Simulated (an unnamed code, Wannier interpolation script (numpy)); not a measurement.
# 1T TiTe2 monolayer: spin Hall conductivity from Wannier functions

Wanted: a Wannier model of 1T TiTe2 monolayer with spin–orbit coupling and its spin Hall conductivity.

Main program and level: unnamed code; PBE, plane waves, spinors with spin–orbit coupling; Wannier interpolation.

## Step 1: The structure

The cell holds 3 atoms: 1 Ti and 2 Te. Its edges and angles: a = 4.089 Å, b = 4.089 Å, c = 16.440 Å, α = 90.0°, β = 90.0°, γ = 120.0°. own sheet built from covalent radii, 13 A of vacuum; start for a relaxation. Vacuum lies along c.

Structure file:

```cif
data_structure
_symmetry_space_group_name_H-M 'P 1'
_symmetry_Int_Tables_number 1
_cell_length_a 4.0886
_cell_length_b 4.0886
_cell_length_c 16.4400
_cell_angle_alpha 90.000
_cell_angle_beta 90.000
_cell_angle_gamma 120.000
_cell_volume 238.00
loop_
_atom_site_label
_atom_site_type_symbol
_atom_site_fract_x
_atom_site_fract_y
_atom_site_fract_z
_atom_site_occupancy
Ti1 Ti 0.00000 0.00000 0.50000 1
Te2 Te 0.33333 0.66667 0.60459 1
Te3 Te 0.66667 0.33333 0.39541 1
```

 

## Step 2: Coarse relaxation

The built sheet is only a guess, so atoms and in-plane cell are relaxed first, cheaply: no spin–orbit coupling and a coarse mesh. The height of the cell is held.

input.yaml reads:

```yaml
crystal:
  lattice:
    - [4.08856, 0.0, 0.0]
    - [-2.04428, 3.540797, 0.0]
    - [0.0, 0.0, 16.44]
  atoms:
    - { symbol: Ti, position: [0.0, 0.0, 0.5] }
    - { symbol: Te, position: [0.33333333, 0.66666667, 0.60459154] }
    - { symbol: Te, position: [0.66666667, 0.33333333, 0.39540846] }
kpoints:
  mp_grid: { grid: [5, 5, 1] }
scf:
  occupations: { method: fermi_dirac, width: 0.05 }
  max_iter: 100
hamiltonian:
  xc: pbe
relax:
  adjacent_minimum: "off"
  f_tol: 0.05
  max_steps: 40
  cell: { fix: [c, alpha, beta] }
```

Run with:

```bash
> dft run input.yaml --threads 4 --pin off --max-ram 10240MiB --backend cpu --events-out ev --progress --plain --runs-dir out
```

Numbers of over 12 decimals in the logs are rounded to 6 here.

The program printed:

```text
Engine: dft, aarch64-unknown-linux-gnu
Pseudopotentials: kind: paw
Pseudopotential: Ti, paw, valence charge 12, recommended cutoff 420 eV (normal), Ti.paw
Pseudopotential: Te, paw, valence charge 16, recommended cutoff 420 eV (normal), Te.paw
Functional definition: PBE
  parameter kappa = 0.804
  parameter beta = 0.066725
  exchange = pbe_x(kappa = kappa, mu = beta*pi^2/3)
[...]
F+E_penalty+E_count = -16461.63565353 eV   max|allowed force component| = 1.093e-2 eV/Å   (the final SCF, on the basis selected at the relaxed cell)
  cell:  # Å, volume = 203.4515 Å³
    - [3.780195, 0, 0]
    - [-1.890098, 3.273745, 0]
    - [0, 0, 16.44]
  atoms:
    - { symbol: Ti, position: [0, 0, 0.5] }
    - { symbol: Te, position: [0.333333, 0.666667, 0.604836] }
    - { symbol: Te, position: [0.666667, 0.333333, 0.395164] }
[key lines of the parts left out:]
SCF converged after 7 iterations
Free energy (F): -16461.635654 eV
Fermi energy:    0.972150 eV
P = ⅓ Tr σ = 0.0187 GPa (0.187 kbar)
```

The job ended after 3.1 s (4 threads of Arm Neoverse V2, shared host; peak memory 0.52 GiB; 10 s of CPU time).

The steps of the relaxation:

| step | energy less that of the first step (eV) | largest force component (eV/Å) | pressure (GPa) | volume (Å³) |
| --- | --- | --- | --- | --- |
| 1 | 0.0000 | 0.7800 | -2.70 | 238.00 |
| 2 | -0.2808 | 0.7495 | 0.50 | 215.45 |
| 3 | -0.3718 | 0.1561 | 0.10 | 197.09 |
| 4 | -0.3873 | 0.0459 | -0.10 | 203.77 |
| 5 | -0.3876 | 0.0105 | 0.02 | 203.45 |
| 6* | -0.3859 | 0.0109 | 0.02 | 203.45 |

Relaxation steps marked * repeat the geometry before them on a plane-wave basis chosen anew for their cell, so energy and pressure can jump there.

The run keeps the 12 symmetry operations that it works with, so distortions that break them were not tested.

| cell as run | before | after | change |
| --- | --- | --- | --- |
| a (Å) | 4.089 | 3.780 | -7.5 % |
| b (Å) | 4.089 | 3.780 | -7.5 % |

Final coordinates:

```xyz
3
Lattice="3.7802 0.0000 0.0000 -1.8901 3.2737 0.0000 0.0000 0.0000 16.4400" Properties=species:S:1:pos:R:3
Ti    0.0000    0.0000    8.2200
Te    0.0000    2.1825    9.9435
Te    1.8901    1.0912    6.4965
```

## Step 3: Relaxation

A finer mesh and a tighter force limit carry the relaxation on; a new start also renews the basis for the changed cell.

input.yaml reads:

```yaml
crystal:
  lattice:
    - [3.7801953102, 0.0, 0.0]
    - [-1.8900976551, 3.2737451699, 0.0]
    - [0.0, 0.0, 16.44]
  atoms:
    - { symbol: Ti, position: [0.0, 0.0, 0.5] }
    - { symbol: Te, position: [0.3333333333, 0.6666666667, 0.6048364108] }
    - { symbol: Te, position: [0.6666666667, 0.3333333333, 0.3951635892] }
kpoints:
  mp_grid: { grid: [7, 7, 1] }
scf:
  occupations: { method: fermi_dirac, width: 0.05 }
  max_iter: 100
hamiltonian:
  xc: pbe
relax:
  adjacent_minimum: "off"
  f_tol: 0.01
  max_steps: 60
  cell: { fix: [c, alpha, beta] }
```

The program printed:

```text
[...]
Crystal: 3 atoms, lattice volume = 203.452 Å³
Basis set: ecut = 420 eV, 4003 PW (Γ), exchange–correlation on 54×54×240 points (8 copies of the dense FFT grid, shifted against one another)
Bands: 27, of which v1, the nominal top of the filled ones, is band 22 counted from 1 (21 counted from 0)
Symmetry: 12 space group operations
[...]
k-points: 8 of 49
[...]
-0.000000      -0.000000       0.000881
  P = ⅓ Tr σ = -0.0024 GPa (-0.024 kbar)
--- Relaxed structure (4 steps of the walk, 4 accepted, 1 SCFs on fresh bases) ---
[...]
cell:  # Å, volume = 200.9568 Å³
    - [3.756948, 0.0, 0]
    - [-1.878474, 3.253612, 0]
    - [0, 0, 16.44]
  atoms:
    - { symbol: Ti, position: [0, 0, 0.5] }
    - { symbol: Te, position: [0.333333, 0.666667, 0.605958] }
    - { symbol: Te, position: [0.666667, 0.333333, 0.394042] }
[key lines of the parts left out:]
SCF converged after 5 iterations
Free energy (F): -16461.654510 eV
Fermi energy:    1.110269 eV
```

Wall time 2.9 s (4 threads); peak memory 0.51 GiB.

The steps of the relaxation:

| step | energy less that of the first step (eV) | largest force component (eV/Å) | pressure (GPa) | volume (Å³) |
| --- | --- | --- | --- | --- |
| 1 | 0.0000 | 0.0504 | -0.01 | 203.45 |
| 2 | -0.0011 | 0.0736 | -0.16 | 201.36 |
| 3 | -0.0018 | 0.0108 | -0.04 | 201.29 |
| 4 | -0.0018 | 0.0003 | 0.00 | 200.96 |
| 5* | -0.0017 | 0.0003 | 0.00 | 200.96 |

Relaxation steps marked * repeat the geometry before them on a plane-wave basis chosen anew for their cell, so energy and pressure can jump there.

Forces are held to the 12 operations that the run works with; a distortion that breaks them can't arise in this run.

| cell as run | before | after | change |
| --- | --- | --- | --- |
| a (Å) | 3.780 | 3.757 | -0.6 % |
| b (Å) | 3.780 | 3.757 | -0.6 % |

The atoms that moved most (Å, along periodic axes as changes of fractional coordinates times the final cell, across vacuum about the mean position):

| atom | dx | dy | dz | length |
| --- | --- | --- | --- | --- |
| Te3 | 0.000 | 0.000 | -0.018 | 0.018 |
| Te2 | 0.000 | 0.000 | 0.018 | 0.018 |

The relaxed structure:

```
Ti Te
1.0
     3.75695    0.00000    0.00000
    -1.87847    3.25361    0.00000
     0.00000    0.00000   16.44000
Ti Te
1 2
Direct
  0.00000 0.00000 0.50000
  0.33333 0.66667 0.60596
  0.66667 0.33333 0.39404
```

## Step 4: Self-consistent run

A spin Hall current needs spin–orbit coupling here, so the states are spinors from the start. The run fixes the density and the energy scale for the windows of the Wannier step. A path through the zone is solved too, as a test for the model.

input.yaml reads:

```yaml
crystal:
  lattice:
    - [3.7569475903, 0.0, 0.0]
    - [-1.8784737952, 3.2536120539, 0.0]
    - [0.0, 0.0, 16.44]
  atoms:
    - { symbol: Ti, position: [0.0, 0.0, 0.5] }
    - { symbol: Te, position: [0.3333333333, 0.6666666667, 0.6059576657] }
    - { symbol: Te, position: [0.6666666667, 0.3333333333, 0.3940423343] }
kpoints:
  mp_grid: { grid: [7, 7, 1] }
  band_path:
    path:
      - [0.0, 0.0, 0.0]
      - [0.5, 0.0, 0.0]
      - [0.3333333333, 0.3333333333, 0.0]
      - [0.0, 0.0, 0.0]
    npoints: 15
scf:
  occupations: { method: fermi_dirac, width: 0.05 }
  n_extra_bands: 14
  max_iter: 120
hamiltonian:
  xc: pbe
magnetization:
  noncollinear: true
  spin_orbit: true
output:
  write_bands: true
  eigenvalues: true
checkpoint:
  write: ck
```

The program printed:

```text
[...]
non-collinear run that drives no moment, with spin-orbit: no starting moment large enough to seed its density (crystal.atoms[].spin), no starting occupations that ask for one, no magnetisation constraint and no magnetic field, so the semilocal B_xc is pinned to zero
Crystal: 3 atoms, lattice volume = 200.957 Å³
Basis set: ecut = 420 eV, 3943 PW (Γ)
Bands: 58, of which v1, the nominal top of the filled ones, is band 44 counted from 1 (43 counted from 0)
Symmetry: 12 space group operations + 12 with time reversal
[...]
k-points: 8 of 49
Projection manifold: j_resolved (fully-relativistic pseudo-atomic orbitals)
[...]
SCF iter   1: F=—  HF=-16467.457857 eV  |F-HF|=—  |Δ(HF+E_count)|=         —  Δρ=1.76e-2  dr2=1.38e0  dr2_m=0.00e0 (ungated)  ethr=3.08e-3  |M|=0.00e0 ∫|m|=0.00e0 μB  |m|>n=0.0e0 m-floor=0.0e0 τ_xc=0.0e0  β_m=1.00  ⟨swp⟩=1.8  Hψ=1573  notcnv=0
[...]
spin=Noncollinear: LDOS preconditioning applied to the charge; magnetization (m_x, m_y, m_z) channels mix plain (no charge-response kernel on spin).
SCF iter   2: F=—  HF=-16467.387804 eV  |F-HF|=—  |Δ(HF+E_count)|=   7.01e-2  Δρ=1.20e-2  dr2=1.20e0  dr2_m=0.00e0 (ungated)  ethr=3.08e-3  |M|=0.00e0 ∫|m|=0.00e0 μB  |m|>n=0.0e0 m-floor=0.0e0 τ_xc=0.0e0  β_m=0.80  ⟨swp⟩=4.1  Hψ=765  notcnv=0  defer=14
[...]
SCF iter   8: F=-16467.160836 eV  HF=-16467.160836 eV  |F-HF|=6.18e-9  |Δ(HF+E_count)|=   1.07e-7  Δρ=2.09e-6  dr2=6.84e-9  dr2_m=0.00e0 (ungated)  ethr=2.27e-10  |M|=0.00e0 ∫|m|=0.00e0 μB  |m|>n=0.0e0 m-floor=0.0e0 τ_xc=0.0e0  ⟨swp⟩=13.5  Hψ=876  notcnv=0
SCF 1 converged in 8 iterations: F = -16467.160836 eV  dr2 = 6.84e-9
[...]
NSCF: frozen V_eff on 46 k-points
SCF converged after 8 iterations
Magnetization: |M| = 0.0000 μB,  M = (+0.0000, +0.0000, +0.0000) μB
Absolute magnetization: 0.0000 μB (∫|m|)
  site 0: m = (+0.0000, +0.0000, +0.0000) μB, |m| = 0.0000 μB  (R = 1.15 Å)
  site 1: m = (+0.0000, +0.0000, +0.0000) μB, |m| = 0.0000 μB  (R = 1.15 Å)
  site 2: m = (+0.0000, +0.0000, +0.0000) μB, |m| = 0.0000 μB  (R = 1.15 Å)
Free energy (F): -16467.160836 eV
[...]
Internal energy: -16467.142514 eV  (E = F + TS)
E sigma→0 (E₀):  -16467.151675 eV
Entropy (-TS):   -0.018322 eV (-6.107 meV/atom)
Fermi energy:    1.145283 eV
[...]
--- Band table (eV; the first three rows and the last of 8) ---
  k-point 0: bands = [... 40 lower, 1.6001, 1.6001, 1.6076, 1.6076, 1.6914, 1.6914, 1.9884, 1.9884, ... 10 higher]
  k-point 1: bands = [... 40 lower, 0.4984, 0.4984, 1.1471, 1.1471, 1.5755, 1.5755, 2.3432, 2.3432, ... 10 higher]
  k-point 2: bands = [... 40 lower, -0.0080, -0.0080, 0.7011, 0.7011, 1.2728, 1.2728, 2.5002, 2.5002, ... 10 higher]
  k-point 7: bands = [... 40 lower, -0.8526, -0.8526, -0.5956, -0.5956, 2.1536, 2.1536, 2.3136, 2.3136, ... 10 higher]
```

Wall time 19 s (4 threads); peak memory 1.2 GiB.

Numbers from this step:

```yaml
fermi_energy: 1.145 eV
```

The run, held to time reversal, converged; its Fermi energy lies at 1.15 eV on this program's zero.

## Step 5: Topological invariants

The run restarts from the converged density, follows the filled states over planes of the zone, and reads parities where the symmetry of the state allows it.

input.yaml, the sections that differ from step 4:

```yaml
kpoints:
  mp_grid: { grid: [7, 7, 1] }
checkpoint:
  read: ck
output:
  topological_invariants: true
# crystal, scf, hamiltonian, magnetization: as in step 4
```

The program printed:

```text
[...]
Crystal: 3 atoms, lattice volume = 200.957 Å³
Basis set: ecut = 420 eV, 3943 PW (Γ)
Bands: 58, of which v1, the nominal top of the filled ones, is band 44 counted from 1 (43 counted from 0)
Symmetry: 12 space group operations + 12 with time reversal
[...]
k-points: 8 of 49
[...]
--- Topological invariants of the lowest 44 bands, as many as the electrons (of this functional, at the state reached) ---
  two sampled axes: the sheet's index is ν = 0
  bands 44 and 45 are separated throughout the plane, as estimated from the states at the SCF's k-points
  smallest direct gap kept (no minimum is searched for): 0.0837 eV, known to 1.0e-4 eV, at k = (0.0000, 0.0000, 0.0000) in reciprocal vectors
  plane       ν
  k3 = 0      0
[key lines of the parts left out:]
Converged-ψ floor refinement (derivative, response, wavefunction or occupation consumer): ⟨swp⟩=8.0  Hψ=1895  notcnv=0
SCF converged after 3 iterations
Magnetization: |M| = 0.0000 μB,  M = (+0.0000, +0.0000, +0.0000) μB
Free energy (F): -16467.160836 eV
Fermi energy:    1.145283 eV
```

The job ended after 26 s (4 threads; peak memory 1.3 GiB).

Planes of the zone:

| normal | place | result |
| --- | --- | --- |
| b3 | centre | ν = 0 |

Odd-parity filled bands at the time-reversal-invariant points:

| k | odd bands |
| --- | --- |
| (0.0, 0.0, 0.0) | 20 |
| (0.0, 0.5, 0.0) | 24 |
| (0.5, 0.0, 0.0) | 24 |
| (0.5, 0.5, 0.0) | 24 |

The Z₂ index is 0: no edge states are protected by time reversal. But these bands overlap the next ones in energy by 0.52 eV, so the system conducts: the index belongs to the lowest 44 bands, and no quantised response follows.

## Step 6: The Wannier set

Hall sums need up to millions of k-points, far too many to solve directly. Wannier functions carry the Hamiltonian from a coarse mesh to any point. States in the frozen window are kept exactly on the mesh, and the wide outer window gives the s and p orbitals states to project on.

Trial orbitals: Ti 4s, Ti 3d, Te 5s and Te 5p (28 spinor functions). The windows are counted from the Fermi energy of the run before: outer to 10.6 eV above it, frozen to 3.0 eV.

Edit input.yaml of step 5 so:

```diff
@@ -23,2 +23,10 @@
 output:
-  topological_invariants: true
+  wannier:
+    kmesh: [4, 4, 1]
+    projections:
+      - { species: Ti, l: s, shell: 4 }
+      - { species: Ti, l: d, shell: 3 }
+      - { species: Te, l: s, shell: 5 }
+      - { species: Te, l: p, shell: 5 }
+    seedname: w
+    disentanglement: { window: [-10.95, 11.79], frozen_window: [-10.95, 4.15] }
```

The program printed:

```text
[...]
Crystal: 3 atoms, lattice volume = 200.957 Å³
Basis set: ecut = 420 eV, 3943 PW (Γ)
Bands: 58, of which v1, the nominal top of the filled ones, is band 44 counted from 1 (43 counted from 0)
Symmetry: 12 space group operations + 12 with time reversal
[...]
k-points: 8 of 49
Projection manifold: j_resolved (fully-relativistic pseudo-atomic orbitals)
[...]
SCF iter   3: F=-16467.160836 eV  HF=-16467.160836 eV  |F-HF|=2.55e-11  |Δ(HF+E_count)|=   1.31e-9  Δρ=5.41e-7  dr2=5.05e-10  dr2_m=0.00e0 (ungated)  ethr=2.25e-11  |M|=0.00e0 ∫|m|=0.00e0 μB  |m|>n=0.0e0 m-floor=0.0e0 τ_xc=0.0e0  ⟨swp⟩=1.0  Hψ=541  notcnv=0
SCF 1 converged in 3 iterations: F = -16467.160836 eV  dr2 = 5.05e-10
[...]
WARN: eigensolver did not converge (k=0): 3 band(s) unlocked after 20 sweeps at ethr=1.48e-12 eV (storage-precision floor; scheduled 1.00e-12 eV) (lowest unlocked band 55, counted from 0; max residual 1.16e-4 eV among the unlocked bands, 1.16e-4 eV over every band; other slots of this pass that fall short are told together in one closing line; warning suppressed until the next SCF loop or pass starts)
WARN: eigensolver did not converge in 7 slots of this pass, the one above among them; of largest residual over every band (k=3): 4 band(s) unlocked (lowest unlocked band 54, counted from 0; max residual 1.28e-3 eV among the unlocked bands, 1.28e-3 eV over every band); of lowest unlocked band (k=1): band 54
the Wannier pass solved 7 of the 16 points of its mesh, and has the states at the others by symmetry: states obtained by the crystal's operations at points that were solved too leave a residual of 3.66e-13 eV (read by the count's bands and the next), within 1.11e-5 eV
[...]
SCF converged after 3 iterations
Magnetization: |M| = 0.0000 μB,  M = (+0.0000, +0.0000, +0.0000) μB
Absolute magnetization: 0.0000 μB (∫|m|)
  site 0: m = (+0.0000, +0.0000, +0.0000) μB, |m| = 0.0000 μB  (R = 1.15 Å)
  site 1: m = (+0.0000, +0.0000, +0.0000) μB, |m| = 0.0000 μB  (R = 1.15 Å)
  site 2: m = (+0.0000, +0.0000, +0.0000) μB, |m| = 0.0000 μB  (R = 1.15 Å)
Free energy (F): -16467.160836 eV
[...]
Internal energy: -16467.142514 eV  (E = F + TS)
E sigma→0 (E₀):  -16467.151675 eV
Entropy (-TS):   -0.018322 eV (-6.107 meV/atom)
Fermi energy:    1.145283 eV
[...]
--- Band table (eV; the first three rows and the last of 8) ---
  k-point 0: bands = [... 40 lower, 1.6001, 1.6001, 1.6077, 1.6077, 1.6914, 1.6914, 1.9884, 1.9884, ... 10 higher]
  k-point 1: bands = [... 40 lower, 0.4984, 0.4984, 1.1471, 1.1471, 1.5755, 1.5755, 2.3432, 2.3432, ... 10 higher]
  k-point 2: bands = [... 40 lower, -0.0080, -0.0080, 0.7011, 0.7011, 1.2728, 1.2728, 2.5002, 2.5002, ... 10 higher]
  k-point 7: bands = [... 40 lower, -0.8526, -0.8526, -0.5956, -0.5956, 2.1536, 2.1536, 2.3136, 2.3136, ... 10 higher]
```

It took 28 s on 4 threads; peak memory 1.3 GiB.

The run warns that some states missed the solver's threshold; the test on the path below shows whether that reached the model.

The run wrote the overlaps, projections and energies for the next step.

(Continued in part 2 of 2.)

[Logs and program files are shortened in this print: banners, set-up blocks, solver, clock and traceback lines can be left out without a mark of their own.]

[Logs are printed without paths, hosts, clocks, repeated set-up lines and the standing remarks that a program may print on its own settings, such as how far it seeks lower states.]

[Hosts, paths, dates, database ids (printed as entryN), source tags and the programs' standing remarks are cut or masked in the printed files.]

[Where a cell is said to come from a database of computed structures, the database is the Materials Project.]

[Lattice constants of own cells that a recipe calls measured were typed without a cited source.]
